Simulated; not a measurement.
## BAs (honeycomb monolayer): G0W0 under other settings

A base run on BAs (honeycomb monolayer), then changed inputs.

Calculated with an electronic-structure code; G0W0 on PBE, plane waves, PAW.

This is a report of a sequence of runs, with most program output left out.

In doubt: GW ran without a cut-off Coulomb interaction for the vacuum (step 4), so the values of those runs are not to be relied on.

### 1. Set-up

The cell holds 2 atoms: 1 B and 1 As. Its edges and angles: a = 3.384 Å, b = 3.384 Å, c = 23.200 Å, α = 90.0°, β = 90.0°, γ = 120.0°. Vacuum lies along c.

The structure was relaxed with PBE. The runs that relaxed it are not among those shown. The default PAW set here is soft_2. Its files were made with PBE. The Coulomb interaction is cut off across the vacuum.

### 2. The base run: 6×6×1 mesh, 280 empty bands, screening to 66 eV

Now the one-shot GW correction: screening in the RPA, then the self-energy of the levels asked for.

Input file input.yaml:

```yaml
crystal:
  lattice:
    - [3.3844929256, 0.0, 0.0]
    - [-1.6922464628, 2.9310568525, 0.0]
    - [0.0, 0.0, 23.2]
  atoms:
    - { symbol: B, position: [0.3333333333, 0.6666666667, 0.4998895178] }
    - { symbol: As, position: [0.6666666667, 0.3333333333, 0.5001104822] }
  periodic: [true, true, false]
kpoints:
  mp_grid: { grid: [6, 6, 1] }
hamiltonian:
  xc: pbe
scf:
  occupations: { method: fixed }
gw:
  n_empty_bands: 280
  ecut_chi: 66.0
  qp_bands: [v2, c2]
  qp_kpoints: band_edges
  screening: { model: contour_deformation }
```

Launch:

```
$ dft run input.yaml --threads 3 --pin off --max-ram 92160MiB --backend cuda --events-out ev --progress --plain --runs-dir out --devices 1 --max-vram 13GiB  # rebuilt from the run's record
```

Elapsed: 15 s, on 1 × NVIDIA H100 80GB HBM3 (shared by 6 runs) with 3 threads of AMD EPYC 7R13 (Zen 3), shared host; peak memory 1.3 GiB.

This step gave:

| Item | Value |
| --- | --- |
| bands summed | 289 |
| plane waves in the screening matrix | 271 |
| q-points in the mesh | 36 |
| G0W0 gap on the mesh | 1.155 eV |
| k of the valence top | 0.3333, 0.3333, 0 |
| k of the conduction bottom | 0.3333, 0.3333, 0 |
| starting gap on the mesh | 0.7407 eV |
| Z at the valence top | 0.6117 |
| Z at the conduction bottom | 0.6049 |
| least direct G0W0 gap on the computed points | 1.155 eV |

The gap on the mesh goes from 0.74 eV to 1.16 eV, a correction of +0.41 eV. Between the two edge states, bare exchange in place of the xc potential would open the gap by 4.33 eV, and correlation takes back 3.91 eV.

### 3. Variant: taller cell

The cell differs from the one that the last finished run ended in (c 23.200 → 35.200 Å).

Input file input.yaml:

```yaml
crystal:
  lattice:
    - [3.3844929256, 0.0, 0.0]
    - [-1.6922464628, 2.9310568525, 0.0]
    - [0.0, 0.0, 35.2]
  atoms:
    - { symbol: B, position: [0.3333333333, 0.6666666667, 0.4999271822] }
    - { symbol: As, position: [0.6666666667, 0.3333333333, 0.5000728178] }
  periodic: [true, true, false]
kpoints:
  mp_grid: { grid: [6, 6, 1] }
hamiltonian:
  xc: pbe
scf:
  occupations: { method: fixed }
gw:
  n_empty_bands: 425
  ecut_chi: 66.0
  qp_bands: [v2, c2]
  qp_kpoints: band_edges
  screening: { model: contour_deformation }
```

Elapsed: 27 s, on 1 × NVIDIA H100 80GB HBM3 (shared by 6 runs) with 3 threads; peak memory 1.8 GiB; 45 s of CPU time.

The G0W0 gap on the mesh is 1.155 eV.

Against the base:

```csv
setting,base,variant
empty bands,280,425
cell height (Å),23.2,35.2
```

```csv
quantity,variant,base
starting gap on the mesh,0.741,0.741
G0W0 gap on the mesh,1.155,1.155
least direct G0W0 gap on the computed points,1.155,1.155
Z at the valence top,0.612,0.612
Z at the conduction bottom,0.605,0.605
```

### 4. Variant: repeated sheets, Coulomb interaction not cut

The cell differs from the one that the last finished run ended in (c 35.200 → 8.000 Å).

Input file input.yaml:

```yaml
crystal:
  lattice:
    - [3.3844929256, 0.0, 0.0]
    - [-1.6922464628, 2.9310568525, 0.0]
    - [0.0, 0.0, 8.0]
  atoms:
    - { symbol: B, position: [0.3333333333, 0.6666666667, 0.4996796017] }
    - { symbol: As, position: [0.6666666667, 0.3333333333, 0.5003203983] }
  periodic: [true, true, true]
kpoints:
  mp_grid: { grid: [6, 6, 1] }
hamiltonian:
  xc: pbe
scf:
  occupations: { method: fixed }
gw:
  n_empty_bands: 96
  ecut_chi: 66.0
  qp_bands: [v2, c2]
  qp_kpoints: band_edges
  screening: { model: contour_deformation }
```

The job ended after 7.1 s (1 × NVIDIA H100 80GB HBM3 (shared by 6 runs) with 3 threads; peak memory 1.1 GiB; 9.7 s of CPU time).

Against the base:

| setting | base | variant |
| --- | --- | --- |
| empty bands | 280 | 96 |
| cell height (Å) | 23.2 | 8.0 |
| Coulomb cut-off | across the vacuum | none |

| quantity | variant | base |
| --- | --- | --- |
| starting gap on the mesh | 0.741 | 0.741 |
| G0W0 gap on the mesh | 1.099 | 1.155 |
| least direct G0W0 gap on the computed points | 1.099 | 1.155 |
| Z at the valence top | 0.650 | 0.612 |
| Z at the conduction bottom | 0.643 | 0.605 |

### 5. Summary of results

```json
{
 "base": "1.16 eV, 15 s",
 "taller cell": "1.16 eV, 27 s",
 "repeated sheets, Coulomb interaction not cut": "1.10 eV, 7.1 s"
}
```

**Reading.** Taller cell: the gap moves by +0.0001 eV. The variant differs from the base in empty bands and cell height together, so the change can't be laid to one of them. Repeated sheets, Coulomb interaction not cut: the gap moves by −0.06 eV and the time by a factor of 0.48; such settings are too crude to quote. The variant differs from the base in empty bands, cell height and Coulomb cut-off together, so the change can't be laid to one of them. All runs here use a coarse mesh and modest cutoffs; they test settings and are not final values. The mesh in the plane is coarse for a sheet; gap and any exciton binding can still move on denser ones. The many-body steps are scalar-relativistic: spin-orbit coupling is not in them.

[Paths, hosts, dates, memory and timing lines, banners, echoed tables and standing remarks are left out of the program output.]

[Logs are printed without paths, hosts, clocks, repeated set-up lines and the standing remarks that a program may print on its own settings, such as how far it seeks lower states.]

[Runs of the session that timed out or met a known fault of the program may be left out.]

[Cells called generated may have been cut or substituted from an entry of the Crystallography Open Database or the Materials Project.]

[Hosts, paths, dates, database ids (printed as entryN), source tags and the programs' standing remarks are cut or masked in the printed files.]
